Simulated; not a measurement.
# Ni(110) / 4 layers Cu(110) / Ni(110): conductance against the smearing width

Wanted: the least effort in the smearing width that serves for the transmission of Ni(110) / 4 layers Cu(110) / Ni(110).

Main program and level: unnamed code; plane-wave DFT, PBE, PAW files, collinear spin; ballistic transport by layer matching (Landauer), zero bias.

## Step 1: The starting structure

The cell holds 18 atoms: 14 Ni and 4 Cu. Its edges and angles: a = 2.492 Å, b = 3.524 Å, c = 22.823 Å, α = 90.0°, β = 90.0°, γ = 90.0°. It derives from Ni and Cu. Regions: lead, 14 atoms (14 Ni); films, 4 atoms (4 Cu). The structure is stacked along c, and the current runs across the ab planes.

## Step 2: Rung 1

This rung of a ladder sets the smearing width to 0.4 eV, coarser than advised. Energies from -0.27 to 0.27 eV in steps of 0.036 eV cover the slope of the Fermi function at 300 K, so the program can form a conductance.

Contents of input.yaml:

```yaml
crystal:
  lattice:
    - [2.4918442969, 0.0, 0.0]
    - [0.0, 3.524, 0.0]
    - [0.0, 0.0, 22.8225559331]
  atoms:
    - { symbol: Ni, position: [0.0, 0.0, 0.0272958505], spin: 1.0 }
    - { symbol: Ni, position: [0.5, 0.5, 0.0818875514], spin: 1.0 }
    - { symbol: Ni, position: [0.0, 0.0, 0.1364792524], spin: 1.0 }
    - { symbol: Ni, position: [0.5, 0.5, 0.1910709533], spin: 1.0 }
    - { symbol: Ni, position: [0.0, 0.0, 0.2456626543], spin: 1.0 }
    - { symbol: Ni, position: [0.5, 0.5, 0.3002543552], spin: 1.0 }
    - { symbol: Ni, position: [0.0, 0.0, 0.3548460562], spin: 1.0 }
    - { symbol: Cu, position: [0.5, 0.5, 0.41160643] }
    - { symbol: Cu, position: [0.0, 0.0, 0.4705354767] }
    - { symbol: Cu, position: [0.5, 0.5, 0.5294645233] }
    - { symbol: Cu, position: [0.0, 0.0, 0.58839357] }
    - { symbol: Ni, position: [0.5, 0.5, 0.6451539438], spin: 1.0 }
    - { symbol: Ni, position: [0.0, 0.0, 0.6997456448], spin: 1.0 }
    - { symbol: Ni, position: [0.5, 0.5, 0.7543373457], spin: 1.0 }
    - { symbol: Ni, position: [0.0, 0.0, 0.8089290467], spin: 1.0 }
    - { symbol: Ni, position: [0.5, 0.5, 0.8635207476], spin: 1.0 }
    - { symbol: Ni, position: [0.0, 0.0, 0.9181124486], spin: 1.0 }
    - { symbol: Ni, position: [0.5, 0.5, 0.9727041495], spin: 1.0 }
magnetization:
  spin_polarized: true
kpoints:
  mp_grid: { grid: [13, 9, 2] }
hamiltonian:
  xc: pbe
scf:
  occupations: { method: fermi_dirac, width: 0.4 }
output:
  transmission:
    leads: [[0, 1]]
    kmesh: [20, 14]
    e_range: [-0.27, 0.27]
    de: 0.036
```

On the command line:

```sh
$ dft run input.yaml --threads 4 --pin off --max-ram 8192MiB --backend cpu --events-out ev --progress --plain --runs-dir out
```

Numbers of over 12 decimals in the logs are rounded to 6 here.

What it wrote:

```text
band count auto-derived: 219 (N_el = 328.0; filled up to band 164; 206 by the electrons, moments and atoms)
Engine: dft, x86_64-unknown-linux-gnu
Pseudopotentials: kind: paw
Pseudopotential: Ni, paw, valence charge 18, recommended cutoff 420 eV (normal), Ni.paw
Pseudopotential: Cu, paw, valence charge 19, recommended cutoff 420 eV (normal), Cu.paw
Functional definition: PBE
  parameter kappa = 0.804
  parameter beta = 0.066725
  exchange = pbe_x(kappa = kappa, mu = beta*pi^2/3)
  correlation = pbe_c(beta = beta)
Crystal: 18 atoms, lattice volume = 200.411 Å³
Basis set: ecut = 420 eV, 3903 PW (Γ)
Bands: 219, of which v1, the nominal top of the filled ones, is band 164 counted from 1 (163 counted from 0)
Symmetry: 8 space group operations
Space group: Pmmn (ITA 59), of the structure as read, at distance tolerance 5.9e-5 Å
Magnetic group: BNS 59.405 (UNI 503), of the structure as read, at distance tolerance 5.9e-5 Å
k-points: 70 of 234
Non-local potential: Ni, projectors of the file, l = 0: 3, l = 1: 2, l = 2: 3, l = 3: 1
Non-local potential: Cu, projectors of the file, l = 0: 3, l = 1: 2, l = 2: 3, l = 3: 1
PAW form: soft (Blöchl's): semilocal exchange-correlation on the pseudo side does not see the compensation charge
PAW one-centre angular grid: Ni, 590 points (default); XC on 64 Gauss nodes
PAW one-centre angular grid: Cu, 590 points (default); XC on 64 Gauss nodes
Initial density: superposition of atomic densities (chi_scale 0.1, normalization cell)
Starting moments: Σ|m| = 14 μB on 14 of 18 sites
Initial wavefunctions: pseudopotential atomic-orbital guess
Functional: x = pbe(κ = 0.804, μ = 0.219515), c = pbe(β = 0.066725)
SCF iter   1: F=—  HF=-108255.780572 eV  |F-HF|=—  |Δ(HF+E_count)|=         —  Δρ=2.41e-1 (↑2.25e-1 ↓2.41e-1)  dr2=1.64e3  dr2_m=1.68e1  M=2.743 μB ∫|m|=3.005 μB  β_m=0.30  ethr=3.10e-3  ⟨swp⟩=4.4  Hψ=94716  notcnv=0  defer=99
Mixer restart at iter 1: flushing history
preconditioner: auto → Kerker (q_TF=auto, 2.962 Å⁻¹)  [metal: Δε(μ)=0.002 eV  Ē_g=11.127 eV  σ=0.400 eV  W_gap=0.00  n_scr=76 (ndim 8)  ℏωp=35.6 eV  f_vac=0.000  D(μ)=26.02/eV (n_scr^D=376)]
spin=Collinear: Kerker preconditioning applied to the charge; magnetization (m = ρ↑ − ρ↓) channel mixes plain (no charge-response kernel on spin).
SCF iter   2: F=—  HF=-108273.079821 eV  |F-HF|=—  |Δ(HF+E_count)|=    1.73e1  Δρ=1.22e-1 (↑1.22e-1 ↓9.80e-2)  dr2=4.24e1  dr2_m=4.71e0  M=4.353 μB ∫|m|=4.667 μB  β_m=0.26  ethr=3.10e-3  ⟨swp⟩=3.0  Hψ=82031  notcnv=0  defer=1610
SCF iter   3: F=—  HF=-108257.593384 eV  |F-HF|=—  |Δ(HF+E_count)|=    1.55e1  Δρ=6.18e-2 (↑4.94e-2 ↓6.18e-2)  dr2=3.51e1  dr2_m=5.25e0  M=3.114 μB ∫|m|=3.393 μB  β_m=0.37  ethr=3.10e-3  ⟨swp⟩=2.7  Hψ=66189  notcnv=0  defer=2257
SCF iter   4: F=—  HF=-108262.358879 eV  |F-HF|=—  |Δ(HF+E_count)|=    4.77e0  Δρ=7.26e-2 (↑6.32e-2 ↓7.26e-2)  dr2=1.58e2  dr2_m=2.35e0  M=1.721 μB ∫|m|=1.958 μB  β_m=0.20  ethr=3.10e-3  ⟨swp⟩=2.0  Hψ=63244  notcnv=0  defer=2391  recentre
SCF iter   5: F=—  HF=-108262.240509 eV  |F-HF|=—  |Δ(HF+E_count)|=   1.18e-1  Δρ=5.40e-2 (↑4.66e-2 ↓5.40e-2)  dr2=3.69e1  dr2_m=2.19e0  M=2.004 μB ∫|m|=2.236 μB  β_m=0.24  ethr=3.10e-3  ⟨swp⟩=2.0  Hψ=59332  notcnv=0  defer=2363
SCF iter   6: F=—  HF=-108263.147270 eV  |F-HF|=—  |Δ(HF+E_count)|=   9.07e-1  Δρ=1.36e-2 (↑1.08e-2 ↓1.36e-2)  dr2=1.22e1  dr2_m=2.25e-2  M=0.322 μB ∫|m|=0.520 μB  β_m=0.40  ethr=3.10e-3  ⟨swp⟩=2.0  Hψ=51719  notcnv=0  defer=2454
SCF iter   7: F=—  HF=-108262.788525 eV  |F-HF|=—  |Δ(HF+E_count)|=   3.59e-1  Δρ=1.23e-2 (↑1.23e-2 ↓1.23e-2)  dr2=1.78e0  dr2_m=6.15e-4  M=0.046 μB ∫|m|=0.125 μB  β_m=0.43  ethr=3.10e-3  ⟨swp⟩=2.0  Hψ=35858  notcnv=0  defer=2457
SCF iter   8: F=—  HF=-108262.880535 eV  |F-HF|=—  |Δ(HF+E_count)|=   9.20e-2  Δρ=6.73e-3 (↑6.73e-3 ↓5.50e-3)  dr2=3.28e-1  dr2_m=5.22e-3  M=0.108 μB ∫|m|=0.148 μB  β_m=0.68  ethr=5.44e-4  ⟨swp⟩=1.2  Hψ=35322  notcnv=0  defer=2426
SCF iter   9: F=—  HF=-108262.908159 eV  |F-HF|=—  |Δ(HF+E_count)|=   2.76e-2  Δρ=5.59e-3 (↑5.59e-3 ↓5.54e-3)  dr2=1.68e-1  dr2_m=4.02e-5  M=0.014 μB ∫|m|=0.031 μB  β_m=0.55  ethr=9.99e-5  ⟨swp⟩=1.0  Hψ=30736  notcnv=0  defer=2422
[...]
SCF iter  19: F=—  HF=-108262.890881 eV  |F-HF|=—  |Δ(HF+E_count)|=   1.44e-6  Δρ=3.89e-5 (↑3.89e-5 ↓3.55e-5)  dr2=1.01e-5  dr2_m=1.80e-7  M=-0.001 μB ∫|m|=0.001 μB  β_m=0.62  ethr=4.33e-9  ⟨swp⟩=2.0  Hψ=39170  notcnv=0  defer=2419
SCF iter  20: F=—  HF=-108262.890881 eV  |F-HF|=—  |Δ(HF+E_count)|=   7.65e-9  Δρ=2.15e-5 (↑1.77e-5 ↓2.15e-5)  dr2=3.27e-6  dr2_m=7.58e-8  M=-0.001 μB ∫|m|=0.001 μB  β_m=0.50  ethr=3.08e-9  ⟨swp⟩=2.0  Hψ=40133  notcnv=0  defer=2419
SCF iter  21: F=—  HF=-108262.890881 eV  |F-HF|=—  |Δ(HF+E_count)|=   3.18e-7  Δρ=9.83e-6 (↑8.37e-6 ↓9.83e-6)  dr2=1.03e-6  dr2_m=2.23e-8  M=-0.000 μB ∫|m|=0.000 μB  β_m=0.56  ethr=9.96e-10  ⟨swp⟩=1.0  Hψ=30693  notcnv=0  defer=2419
SCF iter  22: F=—  HF=-108262.890881 eV  |F-HF|=—  |Δ(HF+E_count)|=   3.78e-8  Δρ=6.25e-6 (↑6.21e-6 ↓6.25e-6)  dr2=5.16e-7  dr2_m=9.11e-9  M=-0.000 μB ∫|m|=0.000 μB  β_m=0.47  ethr=3.15e-10  ⟨swp⟩=1.5  Hψ=31687  notcnv=0  defer=2419
SCF iter  23: F=—  HF=-108262.890881 eV  |F-HF|=—  |Δ(HF+E_count)|=   1.55e-8  Δρ=3.92e-6 (↑3.01e-6 ↓3.92e-6)  dr2=1.90e-7  dr2_m=2.72e-9  M=-0.000 μB ∫|m|=0.000 μB  β_m=0.67  ethr=1.57e-10  ⟨swp⟩=1.0  Hψ=30693  notcnv=0  defer=2419
SCF iter  24: F=—  HF=-108262.890881 eV  |F-HF|=—  |Δ(HF+E_count)|=  6.11e-10  Δρ=2.61e-6 (↑2.61e-6 ↓1.76e-6)  dr2=5.68e-8  dr2_m=4.97e-10  M=-0.000 μB ∫|m|=0.000 μB  β_m=0.55  ethr=5.79e-11  ⟨swp⟩=1.0  Hψ=30671  notcnv=0  defer=2419
SCF iter  25: F=—  HF=-108262.890881 eV  |F-HF|=—  |Δ(HF+E_count)|=   1.59e-9  Δρ=2.43e-6 (↑2.43e-6 ↓2.32e-6)  dr2=1.32e-7  dr2_m=2.41e-11  M=-0.000 μB ∫|m|=0.000 μB  β_m=0.47  ethr=1.73e-11  ⟨swp⟩=1.2  Hψ=32009  notcnv=0  defer=2419
SCF iter  26: F=—  HF=-108262.890881 eV  |F-HF|=—  |Δ(HF+E_count)|=   1.53e-9  Δρ=1.75e-6 (↑1.75e-6 ↓1.74e-6)  dr2=1.14e-7  dr2_m=1.04e-11  M=-0.000 μB ∫|m|=0.000 μB  β_m=0.48  ethr=1.73e-11  ⟨swp⟩=1.0  Hψ=30660  notcnv=0  defer=2419
SCF iter  27: F=—  HF=-108262.890881 eV  |F-HF|=—  |Δ(HF+E_count)|=    0.00e0  Δρ=1.72e-6 (↑1.72e-6 ↓1.70e-6)  dr2=1.03e-7  dr2_m=3.53e-12  M=-0.000 μB ∫|m|=0.000 μB  β_m=0.59  ethr=1.73e-11  ⟨swp⟩=9.3  Hψ=90478  notcnv=0
SCF iter  28: F=-108262.890881 eV  HF=-108262.890881 eV  |F-HF|=4.01e-8  |Δ(HF+E_count)|=  2.33e-10  Δρ=1.23e-6 (↑1.23e-6 ↓1.21e-6)  dr2=4.07e-8  dr2_m=2.70e-12  M=-0.000 μB ∫|m|=0.000 μB  ethr=1.73e-11  ⟨swp⟩=2.0  Hψ=43267  notcnv=0
SCF 1 converged in 28 iterations: F = -108262.890881 eV  dr2 = 4.07e-8
  greatest PAW one-centre occupation: 1.001 electrons in one spin orbital (limit 2), on the Ni atom at site 11 (counted from 0), in its partial waves of l = 1
WARN: the starting moments were not kept: the SCF closed with an absolute magnetisation of 1.5e-5 μB, where they sum to 14 μB in size (14 sites). That is at most 0.1 of that sum. Measured as dr2_m measures the in/out step, that magnetisation stands 4.8e-11 eV from none, at or under the dr2_threshold of 1.0e-7 eV: it is no larger than a step whose dr2_m would equal this threshold. The system may hold no moment; this S [...]
transmission: 619 of 6160 steps passed
transmission: 1233 of 6160 steps passed
[...]
transmission: 6160 of 6160 steps passed
SCF converged after 28 iterations
Magnetization: -0.0000 μB (164.0000 up, 164.0000 down)
Absolute magnetization: 0.0000 μB (∫|ρ↑−ρ↓|, with the PAW one-centre terms)
Spin contamination: 0.0000 ħ² per cell (⟨S²⟩ above its minimum at these occupations)
Per-site moments (μB) at R_I (Å): [(-1.0942119153863516e-6, 1.027886), (-1.1793032182893288e-6, 1.027886), (-1.2896652546283056e-6, 1.027886), (-1.3131563443131426e-6, 1.027886), (-1.1485935222090106e-6, 1.027886), (-7.520962926974547e-7, 1.027886), (-2.8148331762880816e-7, 1.027886), (-3.9044248911139316e-9, 1.027886), (4.635900102278313e-9, 1.027886), (4.6359001647665484e-9, 1.027886), (-3.9044248805595876e-9, 1.027886), (-2.814833175306807e-7, 1.027886), (-7.520962927588945e-7, 1.027886), (-1.1485935219998392e-6, 1.027886), (-1.3131563443427811e-6, 1.027886), (-1.2896652544699568e-6, 1.027886), (-1.179303218245541e-6, 1.027886), (-1.0942119151516042e-6, 1.027886)]
Free energy (F): -108262.890881 eV
Harris-Foulkes:  -108262.890881 eV  (|F-HF|=4.01e-8)
Internal energy: -108251.457416 eV  (E = F + TS)
E sigma→0 (E₀):  -108257.174148 eV
Entropy (-TS):   -11.433464 eV (-635.192 meV/atom)
Fermi energy:    17.840331 eV
--- Per-component energies (eV) ---
  E_band       = -5445.936061
  E_kinetic    = 5146.189163
  E_local      = -64511.878512  (includes V_loc(G=0)·N_el)
  E_nonlocal   = 10456.692917
  E_hartree    = 27301.427191
  E_xc         = -1544.614729
  E_vxc        = -1992.109126  (∫ρ·V_xc dr)
  E_paw        = -29460.719511  (= ΣΔE_a)
  E_vpaw       = -9147.694692  (= ΣTr[D̂ρ^β])
  E_aug_tail   = 0.008708  (compensation charges beyond the density's cutoff)
  E_ewald      = -55638.562643
  E_smearing   = -11.433464  (= −TS)
  E_closure    = -0.000000  (closes the sum)
  Σ components = -108262.890881   (vs F -108262.890881, Δ=0.00e0)
--- Band table (eV; the first three rows and the last of 140) ---
  k-point 0 ↑: bands = [... 160 lower, 17.1759, 17.2870, 17.3407, 17.4353, 17.4551, 17.5466, 17.5530, 17.6373, ... 51 higher]
  k-point 1 ↑: bands = [... 160 lower, 17.2867, 17.3433, 17.4354, 17.4544, 17.4662, 17.4663, 17.4863, 17.5530, ... 51 higher]
  k-point 2 ↑: bands = [... 160 lower, 17.2257, 17.2655, 17.3772, 17.4103, 17.4496, 17.4900, 17.5645, 17.6138, ... 51 higher]
  k-point 69 ↓: bands = [... 160 lower, 17.6112, 17.6352, 17.6385, 17.8484, 18.2290, 18.2685, 19.1305, 19.1413, ... 51 higher]
--- Transmission ---
  basis      : 79 plane waves across, 35 finite elements along
  points     : 88, standing for a mesh of 20 x 14
  energies   : 16 from -0.270000 to 0.270000 eV about the Fermi level, 0.036000 eV apart; the leads are filled to 0.000000 eV, and channels, transmission and decay are at 0.018000 eV
  crystal 0  : Ni2, at the sites [0, 1], period 2.4918 Å, over 17.44 Å; its Hamiltonian steps by up to 0.3 meV
    offset         : up to 0.0000 Å between an atom of the period and one for which it stands
    filled         : the energies don't show the level at which it is neutral, so that its conductances can be far off (widen output.transmission.e_range or lay more layers, and without a second SCF fill by fermi_dirac at their temperature on more k-points)
    channels       : 1.075000e0 up, 1.075000e0 down
    conductance    : 9.5266e14 S/m² at 300 K; may be off by some 0.0 % by where its bands' edges are placed, 8.5 % from the k-mesh
    slowest decay  : 0.0430 /Å at (0.5000, 0.4286)
  junction   : crystal 0 to crystal 0, 0.00 to 20.33 Å
    transmission   : 9.618050e-1 up, 9.618051e-1 down
    conductance    : 8.4060e14 S/m² at 300 K (8.4359e14 on every other point, 8.4402e14 on every other energy)
    error estimate : 0.4 % from the energy spacing and 0.1 % from band edges of the leads and from resonances (wavevectors taken as independent; lower de), 8.4 % from the k-mesh, 0.1 % from the steps of its leads' Hamiltonians or their offsets (lay more layers)
    resistance     : 1.3989e-4 Ω µm² beyond half of each lead's own
```

It took 7.9 min on 4 threads of Intel Xeon Platinum 8375C at 2.90GHz (Ice Lake), shared host; peak memory 4.3 GiB.

The run finished; it serves as a test, and its numbers are not taken as the result.

## Step 3: Rung 2

This rung of a ladder sets the smearing width to 0.2 eV, coarser than advised.

input.yaml: that of step 2 with these lines changed.

```diff
@@ -31,3 +31,3 @@
 scf:
-  occupations: { method: fermi_dirac, width: 0.4 }
+  occupations: { method: fermi_dirac, width: 0.2 }
 output:
```

What it wrote:

```text
[...]
Crystal: 18 atoms, lattice volume = 200.411 Å³
Basis set: ecut = 420 eV, 3903 PW (Γ)
Bands: 210, of which v1, the nominal top of the filled ones, is band 164 counted from 1 (163 counted from 0)
Symmetry: 8 space group operations
[...]
k-points: 70 of 234
[...]
Starting moments: Σ|m| = 14 μB on 14 of 18 sites
[...]
SCF iter   1: F=—  HF=-108248.214929 eV  |F-HF|=—  |Δ(HF+E_count)|=         —  Δρ=2.44e-1 (↑2.24e-1 ↓2.44e-1)  dr2=1.74e3  dr2_m=1.30e1  M=3.882 μB ∫|m|=4.263 μB  β_m=0.30  ethr=3.10e-3  ⟨swp⟩=4.5  Hψ=88817  notcnv=0  defer=737
[...]
SCF iter  28: F=-108258.239004 eV  HF=-108258.239004 eV  |F-HF|=3.91e-8  |Δ(HF+E_count)|=   2.18e-9  Δρ=2.49e-6 (↑1.22e-6 ↓2.49e-6)  dr2=4.03e-8  dr2_m=8.29e-10  M=6.174 μB ∫|m|=7.017 μB  ethr=5.42e-12  ⟨swp⟩=8.4  Hψ=125763  notcnv=0
SCF 1 converged in 28 iterations: F = -108258.239004 eV  dr2 = 4.03e-8
[...]
transmission: 619 of 6160 steps passed
transmission: 1233 of 6160 steps passed
[...]
transmission: 6160 of 6160 steps passed
SCF converged after 28 iterations
Magnetization: 6.1739 μB (167.0869 up, 160.9131 down)
Absolute magnetization: 7.0272 μB (∫|ρ↑−ρ↓|, with the PAW one-centre terms)
[...]
Per-site moments (μB) at R_I (Å): [(0.526995, 1.027886), (0.525103, 1.027886), (0.523042, 1.027886), (0.510936, 1.027886), (0.480513, 1.027886), (0.412086, 1.027886), (0.280648, 1.027886), (0.00748713, 1.027886), (-0.00119297, 1.027886), (-0.00119297, 1.027886), (0.00748713, 1.027886), (0.280648, 1.027886), (0.412086, 1.027886), (0.480513, 1.027886), (0.510936, 1.027886), (0.523042, 1.027886), (0.525103, 1.027886), (0.526995, 1.027886)]
Free energy (F): -108258.239004 eV
[...]
Internal energy: -108254.993730 eV  (E = F + TS)
E sigma→0 (E₀):  -108256.616367 eV
Entropy (-TS):   -3.245273 eV (-180.293 meV/atom)
Fermi energy:    17.702484 eV
[...]
--- Band table (eV; the first three rows and the last of 140) ---
  k-point 0 ↑: bands = [... 160 lower, 17.0131, 17.0385, 17.1507, 17.1812, 17.2206, 17.2829, 17.2936, 17.3786, ... 42 higher]
  k-point 1 ↑: bands = [... 160 lower, 17.0380, 17.1566, 17.1815, 17.2077, 17.2181, 17.2662, 17.2935, 17.3054, ... 42 higher]
  k-point 2 ↑: bands = [... 160 lower, 17.0001, 17.0614, 17.1514, 17.1841, 17.1947, 17.2495, 17.3075, 17.3382, ... 42 higher]
  k-point 69 ↓: bands = [... 160 lower, 17.8210, 17.9487, 17.9493, 18.0565, 18.3780, 18.3946, 19.2582, 19.2614, ... 42 higher]
--- Transmission ---
  basis      : 79 plane waves across, 35 finite elements along
  points     : 88, standing for a mesh of 20 x 14
  filling    : by the input's occupations and mesh, since the crystals that have channels conduct as metals do. If one of these is a semiconductor, that mesh has misplaced its level
[...]
filled         : 28.1 meV over the level at which it is neutral
    channels       : 1.103571e0 up, 3.114286e0 down
[...]
slowest decay  : 0.0204 /Å at (0.5000, 0.4286)
  junction   : crystal 0 to crystal 0, 0.00 to 20.33 Å
    transmission   : 9.820805e-1 up, 8.463651e-1 down
[...]
resistance     : 2.0895e-4 Ω µm² beyond half of each lead's own
```

Elapsed: 8 min, on 4 threads; peak memory 4.2 GiB.

The run finished; it serves as a test, and its numbers are not taken as the result.

(Continued in part 2 of 2.)

[Logs are printed without paths, hosts, clocks, repeated set-up lines and the standing remarks that a program may print on its own settings, such as how far it seeks lower states.]

[Hosts, paths, dates, database ids (printed as entryN), source tags and the programs' standing remarks are cut or masked in the printed files.]
